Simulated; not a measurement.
# H2O on Al(100), bridge start, 2x2 cell: work function, bands and core levels

Aim: how the adsorbate changes the work function, the valence spectrum and the core levels in H2O on Al(100), bridge start, 2x2 cell.

Program: an electronic-structure code. Level of theory: DFT, PBE, plane-wave PAW, default files, scalar-relativistic. Results are calculated unless marked as measured.

### 1. Starting point

The cell holds 5 atoms: 5 Al. Its edges and angles: a = 2.857 Å, b = 2.857 Å, c = 23.080 Å, α = 90.0°, β = 90.0°, γ = 90.0°. It derives from Al. Vacuum lies along c.

### 2. The clean face

The clean face is the reference for what the added atoms change.

Input file input.yaml:

```yaml
crystal:
  lattice:
    - [2.856711396, 0.0, 0.0]
    - [0.0, 2.856711396, 0.0]
    - [0.0, 0.0, 23.08]
  atoms:
    - { symbol: Al, position: [0.0, 0.0, 0.675043328] }
    - { symbol: Al, position: [0.5, 0.5, 0.587521664] }
    - { symbol: Al, position: [0.0, 0.0, 0.5] }
    - { symbol: Al, position: [0.5, 0.5, 0.412478336] }
    - { symbol: Al, position: [0.0, 0.0, 0.324956672] }
kpoints:
  mp_grid: { grid: [14, 14, 1] }
scf:
  occupations: { method: fermi_dirac, width: 0.05 }
  n_extra_bands: 12
hamiltonian:
  xc: pbe
  pseudopotentials: { kind: paw }
output:
  forces: true
  write_potential: true
  volumetric_format: []
  dos:
    projected: true
    de: 0.05
    e_range: [-30, 12]
    method: { smearing: { sigma: 0.1, scheme: gaussian } }
efield:
  axis: 3
  dipole_correction: true
relax:
  f_tol: 0.03
  max_steps: 50
  constraints: [{ sites: [2, 3, 4] }]
```

Run with:

```sh
dft run input.yaml --threads 4 --pin off --max-ram 12288MiB --backend cpu --events-out ev --progress --plain --runs-dir out
```

Numbers of over 12 decimals in the logs are rounded to 6 here.

Log:

```text
scf.n_extra_bands = 12 over 8 filled bands (N_el = 15.0): the run solves 20 bands
Engine: dft, aarch64-unknown-linux-gnu
Pseudopotentials: kind: paw
Pseudopotential: Al, paw, valence charge 3, recommended cutoff 420 eV (normal), Al.paw
Functional definition: PBE
  parameter kappa = 0.804
  parameter beta = 0.066725
  exchange = pbe_x(kappa = kappa, mu = beta*pi^2/3)
  correlation = pbe_c(beta = beta)
Crystal: 5 atoms, lattice volume = 188.351 Å³
Basis set: ecut = 420 eV, 3697 PW (Γ), exchange–correlation on 40×40×320 points (8 copies of the dense FFT grid, shifted against one another)
Bands: 20, of which v1, the nominal top of the filled ones, is band 8 counted from 1 (7 counted from 0)
Symmetry: 8 space group operations
k-points: 36 of 196
Non-local potential: Al, projectors of the file, l = 0: 2, l = 1: 2, l = 2: 1
PAW form: soft (Blöchl's): semilocal exchange-correlation on the pseudo side does not see the compensation charge
PAW one-centre angular grid: Al, 110 points (default); XC on 64 Gauss nodes
Initial density: superposition of atomic densities (neutral atoms: chi_scale 0, normalization atom), corrected by the library's trained network
Initial wavefunctions: pseudopotential atomic-orbital guess
Functional: x = pbe(κ = 0.804, μ = 0.219515), c = pbe(β = 0.066725)
SCF iter   1: F=—  HF=-2686.563468 eV  |F-HF|=—  |Δ(HF+E_count)|=         —  Δρ=1.00e-3  dr2=5.78e-3  ethr=1.77e-3  p=-0.000 e·Å  D=-1.46e-14 V/Å  ΔV_dip=0.00 eV  dr2_dipole=6.12e-7  V_vac-E_F(+/−)=4.17/4.17 eV  ⟨swp⟩=9.0  Hψ=5499  notcnv=0  defer=48
efield: sawtooth ramp at fractional position 0.9500 (placed from the atoms, in the widest stretch of the axis that holds none; the zero of the levels goes with the place), width 0.1000; the density the first Hamiltonian is built on has a dipole p = -0.000 e·Å; the dipole correction subtracts the counter field D = -1.46e-14 V/Å, which shifts the + side's vacuum level by +0.00 eV against the − side's; the planar-averaged density in the ramp window peaks in size at 1.2e-4 e/Å³
preconditioner: auto → LDOS  [metal: Δε(μ)=0.010 eV  Ē_g=8.641 eV  σ=0.050 eV  W_gap=0.05  n_scr=12 (ndim 8)  ℏωp=10.5 eV  f_vac=0.443  D(μ)=3.04/eV (n_scr^D=12)  β→1.0]
SCF iter   2: F=—  HF=-2686.563273 eV  |F-HF|=—  |Δ(HF+E_count)|=   1.95e-4  Δρ=3.86e-4  dr2=6.46e-4  ethr=3.85e-5  p=-0.000 e·Å  D=-7.08e-7 V/Å  ΔV_dip=0.00 eV  dr2_dipole=4.81e-7  V_vac-E_F(+/−)=4.29/4.29 eV  ⟨swp⟩=2.9  Hψ=1506  notcnv=0  defer=140
SCF iter   3: F=—  HF=-2686.563384 eV  |F-HF|=—  |Δ(HF+E_count)|=   1.11e-4  Δρ=1.05e-4  dr2=1.30e-4  ethr=4.31e-6  p=-0.000 e·Å  D=-2.58e-6 V/Å  ΔV_dip=0.00 eV  dr2_dipole=2.83e-8  V_vac-E_F(+/−)=4.29/4.29 eV  ⟨swp⟩=2.5  Hψ=892  notcnv=0  defer=140
iter 4 did not close the SCF: its close was put off for the readings that it lacked (scf_convergence_deferred on its scf_iter line)
SCF iter   4: F=-2686.563384 eV  HF=-2686.563380 eV  |F-HF|=4.02e-6  |Δ(HF+E_count)|=   3.75e-6  Δρ=3.29e-5  dr2=3.48e-6  ethr=8.69e-7  p=0.000 e·Å  D=7.74e-7 V/Å  ΔV_dip=-0.00 eV  dr2_dipole=1.32e-9  V_vac-E_F(+/−)=4.28/4.28 eV  ⟨swp⟩=2.3  Hψ=771  notcnv=0  defer=139
iter 5 did not close the SCF: its close was put off for the readings that it lacked (scf_convergence_deferred on its scf_iter line)
SCF iter   5: F=-2686.563385 eV  HF=-2686.563385 eV  |F-HF|=2.34e-7  |Δ(HF+E_count)|=   4.92e-6  Δρ=6.50e-6  dr2=1.37e-7  ethr=2.32e-8  p=0.000 e·Å  D=6.52e-8 V/Å  ΔV_dip=-0.00 eV  dr2_dipole=1.15e-10  V_vac-E_F(+/−)=4.28/4.28 eV  ⟨swp⟩=2.5  Hψ=993  notcnv=0  defer=139
SCF iter   6: F=-2686.563385 eV  HF=-2686.563385 eV  |F-HF|=5.95e-9  |Δ(HF+E_count)|=   2.63e-7  Δρ=1.50e-6  dr2=1.34e-8  ethr=9.15e-10  p=0.000 e·Å  D=3.15e-7 V/Å  ΔV_dip=-0.00 eV  dr2_dipole=5.74e-11  V_vac-E_F(+/−)=4.28/4.28 eV  ⟨swp⟩=13.4  Hψ=5201  notcnv=0
SCF 1 converged in 6 iterations: F = -2686.563385 eV  dr2 = 1.34e-8
  greatest PAW one-centre occupation: 0.476 electrons in one spin orbital (limit 2), on the Al atom at site 4 (counted from 0), in its partial waves of l = 0
relax step   1: F+E_penalty+E_count = -2686.56338523 eV  Δ(F+E_penalty+E_count) = +0.000e0 eV  max|allowed force component| = 7.741e-2 eV/Å  Δτ_max = 0.0000 Å  (6 SCF iters, dr2 threshold 2.25e-5 eV, accepted)
Initial density: handed on by an earlier stage of this run
Initial wavefunctions: those handed on with the density
iter 1 solved again at ethr=1.84e-4 eV; its pass at ethr=3.10e-3 eV (dr2=2.76e-2 eV) is discarded
SCF iter   1: F=—  HF=-2686.567428 eV  |F-HF|=—  |Δ(HF+E_count)|=         —  Δρ=9.74e-4  dr2=2.57e-2  ethr=1.84e-4  p=0.000 e·Å  D=3.11e-7 V/Å  ΔV_dip=-0.00 eV  dr2_dipole=6.61e-5  V_vac-E_F(+/−)=4.27/4.27 eV  ⟨swp⟩=2.0  Hψ=3077  notcnv=0  defer=165
efield: sawtooth ramp at fractional position 0.9500 (handed on by an earlier solve), width 0.1000; the density the first Hamiltonian is built on has a dipole p = 0.000 e·Å; the dipole correction subtracts the counter field D = 3.11e-7 V/Å, which shifts the + side's vacuum level by -0.00 eV against the − side's; the planar-averaged density in the ramp window peaks in size at 1.2e-6 e/Å³
preconditioner: auto → LDOS  [metal: Δε(μ)=0.017 eV  Ē_g=8.573 eV  σ=0.050 eV  W_gap=0.08  n_scr=12 (ndim 8)  ℏωp=10.5 eV  f_vac=0.437  D(μ)=3.34/eV (n_scr^D=12)  β→1.0]
SCF iter   2: F=—  HF=-2686.565453 eV  |F-HF|=—  |Δ(HF+E_count)|=   1.98e-3  Δρ=3.57e-4  dr2=1.93e-3  ethr=1.71e-4  p=0.000 e·Å  D=4.79e-4 V/Å  ΔV_dip=-0.01 eV  dr2_dipole=1.66e-4  V_vac-E_F(+/−)=4.28/4.29 eV  ⟨swp⟩=1.7  Hψ=616  notcnv=0  defer=165
SCF iter   3: F=—  HF=-2686.565228 eV  |F-HF|=—  |Δ(HF+E_count)|=   2.25e-4  Δρ=1.48e-4  dr2=2.77e-4  ethr=1.29e-5  p=0.001 e·Å  D=7.01e-4 V/Å  ΔV_dip=-0.02 eV  dr2_dipole=1.55e-5  V_vac-E_F(+/−)=4.27/4.29 eV  ⟨swp⟩=2.0  Hψ=888  notcnv=0  defer=165
SCF iter   4: F=—  HF=-2686.565211 eV  |F-HF|=—  |Δ(HF+E_count)|=   1.71e-5  Δρ=2.12e-5  dr2=3.01e-6  ethr=1.85e-6  p=0.001 e·Å  D=6.05e-4 V/Å  ΔV_dip=-0.01 eV  dr2_dipole=4.41e-8  V_vac-E_F(+/−)=4.27/4.29 eV  ⟨swp⟩=1.6  Hψ=613  notcnv=0  defer=165
SCF iter   5: F=—  HF=-2686.565542 eV  |F-HF|=—  |Δ(HF+E_count)|=   3.31e-4  Δρ=7.79e-6  dr2=4.05e-7  ethr=2.01e-8  p=0.001 e·Å  D=6.04e-4 V/Å  ΔV_dip=-0.01 eV  dr2_dipole=4.13e-8  V_vac-E_F(+/−)=4.27/4.29 eV  ⟨swp⟩=2.1  Hψ=932  notcnv=0  defer=165
SCF iter   6: F=-2686.565542 eV  HF=-2686.565542 eV  |F-HF|=7.22e-9  |Δ(HF+E_count)|=   1.48e-8  Δρ=1.95e-6  dr2=2.69e-8  ethr=6.67e-10  p=0.001 e·Å  D=6.12e-4 V/Å  ΔV_dip=-0.01 eV  dr2_dipole=1.06e-8  V_vac-E_F(+/−)=4.27/4.29 eV  ⟨swp⟩=15.1  Hψ=4861  notcnv=0
SCF 2 converged in 6 iterations: F = -2686.565542 eV  dr2 = 2.69e-8
  greatest PAW one-centre occupation: 0.477 electrons in one spin orbital (limit 2), on the Al atom at site 0 (counted from 0), in its partial waves of l = 0
relax step   2: F+E_penalty+E_count = -2686.56554158 eV  Δ(F+E_penalty+E_count) = -2.156e-3 eV  max|allowed force component| = 2.182e-2 eV/Å  Δτ_max = 0.0635 Å  (6 SCF iters, accepted)
NSCF: frozen V_eff on 36 k-points
the band table was solved once a step of the walk had ended and its energy, with any forces and stress, was formed, with the checks that follow a solve (6160 applications of the Hamiltonian). They found nothing against the state; the energy, forces and stress were not computed again (output.eigenvalues in the input reference)
WARN: The input density's exchange-correlation potential varies sharply where the density is thin. Do not read a vacuum level from v_tot or v_xc, or from such a field of the output density. On a cell that repeats whose density bears no net charge and no dipole along the vacuum's axis use v_es (v_loc + v_h of the components); under efield.dipole_correction with no amplitude use v_es + v_field, which holds any external [...]
SCF converged after 6 iterations
Free energy (F): -2686.565542 eV
Harris-Foulkes:  -2686.565542 eV  (|F-HF|=7.22e-9)
Internal energy: -2686.540505 eV  (E = F + TS)
E sigma→0 (E₀):  -2686.553023 eV
Entropy (-TS):   -0.025036 eV (-5.007 meV/atom)
Fermi energy:    1.121737 eV
Dipole field:    D = 0.000755 V/Å  (p = 0.000786 e·Å, saw-weighted, corrected)
Work function:   Φ+ = 4.2723 eV   Φ− = 4.2897 eV
Levels:          The Fermi level and band energies are counted from a zero that moves with the ramp; work functions are not
--- Per-component energies (eV) ---
  E_band       = -44.783108
  E_kinetic    = 108.490489
  E_local      = -2947.065162  (includes V_loc(G=0)·N_el)
  E_nonlocal   = 52.319272
  E_hartree    = 1450.174430
  E_xc         = -195.653782
  E_vxc        = -140.717444  (∫ρ·V_xc dr)
  E_paw        = -2336.479909  (= ΣΔE_a)
  E_vpaw       = -18.155421  (= ΣTr[D̂ρ^β])
  E_aug_tail   = -0.000011  (compensation charges beyond the density's cutoff)
  E_efield     = 0.000000  (sawtooth field / dipole correction)
  E_vefield    = -0.000208  (∫n·V_field dr)
  E_ewald      = 1181.674167
  E_smearing   = -0.025036  (= −TS)
  E_closure    = -0.000000  (closes the sum)
  Σ components = -2686.565542   (vs F -2686.565542, Δ=0.00e0)
--- Forces (eV/Å), atoms counted from 1 ---
  atom   1  Al    -0.00000000     0.00000000    -0.01418726
  atom   2  Al     0.00000000    -0.00000000     0.02182275
  atom   3  Al     0.00000000    -0.00000000     0.08292742
  atom   4  Al    -0.00000000    -0.00000000    -0.00649636
  atom   5  Al    -0.00000000    -0.00000000    -0.08409899
  max |Σ_I F_I| component: 3.24e-5 eV/Å
--- Band table (eV; the first three rows and the last of 36) ---
  k-point 0: bands = [... 4 lower, -2.8504, -0.9852, 2.0760, 4.1664, 5.0401, 6.1710, 6.3111, 6.7111, ... 8 higher]
  k-point 1: bands = [... 4 lower, -2.7607, -0.8995, 2.1603, 4.2520, 5.0173, 5.1425, 5.8641, 6.2814, ... 8 higher]
  k-point 2: bands = [... 4 lower, -2.4922, -0.6429, 2.3760, 3.0957, 3.8695, 4.5609, 5.2711, 5.4119, ... 8 higher]
  k-point 35: bands = [... 4 lower, -0.1533, -0.0682, 0.6085, 0.7750, 0.7750, 1.0606, 2.1221, 2.4564, ... 8 higher]
--- Relaxed structure (2 steps of the walk, 2 accepted, 0 SCFs on fresh bases) ---
  F+E_penalty+E_count = -2686.56554158 eV   max|allowed force component| = 2.182e-2 eV/Å
  atoms:
    - { symbol: Al, position: [4.3180432599553296e-18, 0.0, 0.677794] }
    - { symbol: Al, position: [0.5, 0.5, 0.588761] }
    - { symbol: Al, position: [0.0, 0.0, 0.500000] }
    - { symbol: Al, position: [0.5, 0.5, 0.412478] }
    - { symbol: Al, position: [0.0, 0.0, 0.324957] }
```

The job ended after 6.2 s (4 threads of Arm Neoverse V2, shared host; peak memory 0.46 GiB).

Relaxation path:

```tsv
step	energy less that of the first step (eV)	largest force component (eV/Å)
1	0.0000	0.0774
2	-0.0022	0.0218
```

Forces are held to the 8 operations that the run works with; a distortion that breaks them can't arise in this run.

The atoms that moved most (Å):

```tsv
atom	dx	dy	dz	length
Al1	0.000	0.000	0.063	0.063
Al2	0.000	0.000	0.029	0.029
```

Final coordinates:

```xyz
5
Lattice="2.8567 0.0000 0.0000 0.0000 2.8567 0.0000 0.0000 0.0000 23.0800" Properties=species:S:1:pos:R:3
Al    0.0000    0.0000   15.6435
Al    1.4284    1.4284   13.5886
Al    0.0000    0.0000   11.5400
Al    1.4284    1.4284    9.5200
Al    0.0000    0.0000    7.5000
```

Numbers from this step:

```yaml
free_energy: -2686.5655 eV
energy_at_zero_smearing: -2686.5530 eV
smearing_term_ts: 0.02504 eV
fermi_energy: 1.122 eV
symmetry_operations: 8
zero_of_energy: Fermi level
share_of_occupied_states_in_no_projected_shell: 0.015 of the occupied states in the window
dos_at_the_fermi_level: 3.269 states/eV/cell
work_function_upper_face: 4.274 eV
work_function_lower_face: 4.288 eV
```

The DOS has structure finer than the step of the table below, so its rows give means over 0.5 eV, whole bins alone (the curve runs from -12.5 to 4.92 eV). Peaks (eV: height): total -1.77: 3.60, 0.03: 3.45, 2.42: 3.85, 3.23: 3.21, 3.83: 3.32, 4.22: 4.66, 4.83: 4.39; Al 3p -1.77: 2.47, 0.03: 2.52, 2.42: 2.37, 3.02: 2.08, 3.83: 2.12, 4.22: 2.83, 4.83: 2.52; Al 3s -6.08: 0.817, -3.17: 0.902, -1.77: 1.06, 0.82: 1.02, 2.42: 1.07, 3.23: 0.856, 4.22: 0.879.

The DOS by E, zero at the Fermi level; means over each step; values in states/eV/cell:

```tsv
E (eV)	total	Al 3p	Al 3s
-11.5	0	0	0
-11.0	0.0287	0.00541	0.0233
-10.5	0.340	0.111	0.229
-10.0	0.417	0.203	0.213
-9.5	0.649	0.345	0.303
-9.0	0.735	0.436	0.297
-8.5	0.825	0.514	0.309
-8.0	0.919	0.573	0.344
-7.5	1.20	0.769	0.428
-7.0	0.997	0.656	0.338
-6.5	1.06	0.680	0.376
-6.0	1.66	1.07	0.576
-5.5	1.25	0.816	0.427
-5.0	1.69	1.08	0.589
-4.5	1.15	0.768	0.368
-4.0	1.84	1.14	0.679
-3.5	1.77	1.15	0.596
-3.0	1.81	1.20	0.589
-2.5	2.04	1.33	0.667
-2.0	2.20	1.56	0.591
-1.5	1.82	1.31	0.471
-1.0	2.30	1.60	0.632
-0.5	2.30	1.59	0.624
0.0	2.20	1.65	0.464
0.5	1.83	1.17	0.564
1.0	2.74	1.84	0.720
1.5	2.38	1.60	0.593
2.0	2.38	1.60	0.567
2.5	2.97	1.88	0.774
3.0	2.56	1.68	0.562
3.5	2.64	1.63	0.558
4.0	3.43	2.03	0.628
4.5	3.24	1.84	0.510
```

From the Fermi level. The planar mean, electrostatic potential by z:

z (Å), planar mean, electrostatic potential (eV) and a bar from the least value:
```
      0.0       4.28 ##############################
      0.5       4.28 ##############################
      1.0       4.29 ##############################
      1.5       4.29 ##############################
      2.0       4.29 ##############################
      2.5       4.29 ##############################
      3.0       4.29 ##############################
      3.5       4.29 ##############################
      4.0       4.28 ##############################
      4.5       4.26 ##############################
      5.0       4.20 ##############################
      5.5       3.96 #############################
      6.0       3.14 ###########################
      6.5       0.55 ###################
      7.0      -4.66 ####
      7.5      -5.87 #
      8.0      -5.09 ###
      8.5      -2.11 ###########
      9.0      -5.07 ###
      9.5      -6.06 
     10.0      -5.30 ##
     10.5      -2.17 ###########
     11.0      -4.97 ###
     11.5      -6.07 
     12.0      -5.36 ##
     12.5      -2.04 ############
     13.0      -4.61 ####
     13.5      -6.03 
     14.0      -5.55 ##
     14.5      -2.19 ###########
     15.0      -4.14 ######
     15.5      -5.84 #
     16.0      -5.41 ##
     16.5      -0.96 ###############
     17.0       2.67 #########################
     17.5       3.81 #############################
     18.0       4.15 ##############################
     18.5       4.24 ##############################
     19.0       4.26 ##############################
     19.5       4.27 ##############################
     20.0       4.27 ##############################
     20.5       4.27 ##############################
     21.0       4.27 ##############################
     21.5       4.27 ##############################
     22.0       4.27 ##############################
     22.5       4.28 ##############################
```

The spectra weight each projected shell by its atomic cross section (Dirac–Hartree–Slater) and angular factor, for linear light with the analyser at 10° from the polarisation. Broadening, on top of any smearing of the DOS itself: a Gaussian of 0.45 eV and a Lorentzian of 0.2 eV plus 0.05 times the binding energy (full widths), Fermi edge at 300 K. Each atom is damped by exp[−depth/(λ cos θ)], θ = 0° from the normal, λ from the universal curve. Curves are cut 10 eV under the photon energy, above any shell that the free atom's threshold puts out of reach, or at the lower edge of the window: 11.2 eV at 21.2 eV, 12.5 eV at 100 eV, 12.5 eV at 900 eV, 12.5 eV at 1486.7 eV and 12.5 eV at 5950 eV. Dipole terms alone, which is rough above 3 keV; no background, satellites or final-state effects.

Share of each shell in the spectrum's area (%), by photon energy:

```tsv
shell	21.2 eV	100 eV	900 eV	1486.7 eV	5950 eV
Al 3s	81.0	44.2	79.5	87.2	97.2
Al 3p	19.0	55.8	20.5	12.8	2.8
```

Cross sections used, in Mb an electron:

```tsv
shell	21.2 eV	100 eV	900 eV	1486.7 eV	5950 eV
Al 3s	0.15	0.053	0.0011	3.5e-4	1.0e-5
Al 3p	0.070	0.040	1.9e-4	4.0e-5	3.1e-7
```

At the Fermi level the DOS is 3.27 states/eV a cell, and on the broadened curves Al 3p holds 72 % of the total there.

(Part 1 of 4 ends here.)

[Logs are printed without paths, hosts, clocks, repeated set-up lines and the standing remarks that a program may print on its own settings, such as how far it seeks lower states.]

[Hosts, paths, dates, database ids (printed as entryN), source tags and the programs' standing remarks are cut or masked in the printed files.]

[Maps of the electrostatic potential energy from the program leave out the sawtooth potential of an applied field or a dipole correction, so their vacuum need not be flat; work functions include it.]
